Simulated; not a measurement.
Entries from a set of simulations; values are calculated unless marked as measured.

```
! title: Ag3TeF (built on the sites of a database entry of Ag3SI): the cell at rest
! method: DFT PBE, scalar-relativistic, plane waves, norm-conserving pseudopotentials
! program: unnamed code
! settings of one run: cutoff 1320 eV, 6×6×6 k-mesh, fixed occupations
! cost: 5 runs, 41 s in all on 8 threads of Intel Xeon 6975P-C (Granite Rapids), shared host (the runs of this entry)
! notes: The structure was built from a prototype and need not be the compound’s stable phase. Spin-orbit coupling is left out, which can matter for the heavy elements here. The starting cell was built on a prototype and not taken from a measurement, so the phase need not exist.
! space group after relaxation (within 0.01 Å): Pm-3m
! lattice constant a: 5.275 Å
! lattice constant b: 5.275 Å
! lattice constant c: 5.275 Å
! volume per atom: 29.4 Å³
! gap on the k-mesh: 1.21 eV
CELL_PARAMETERS angstrom
5.27494 0.00000 0.00000
0.00000 5.27494 0.00000
0.00000 0.00000 5.27494
ATOMIC_POSITIONS crystal
Ag 0.50000 0.50000 0.00000
Ag 0.00000 0.50000 0.50000
Ag 0.50000 0.00000 0.50000
Te 0.50000 0.50000 0.50000
F 0.00000 0.00000 0.00000
```

[Logs are printed without paths, hosts, clocks, repeated set-up lines and the standing remarks that a program may print on its own settings, such as how far it seeks lower states.]

[Hosts, paths, dates, database ids (printed as entryN), source tags and the programs' standing remarks are cut or masked in the printed files.]
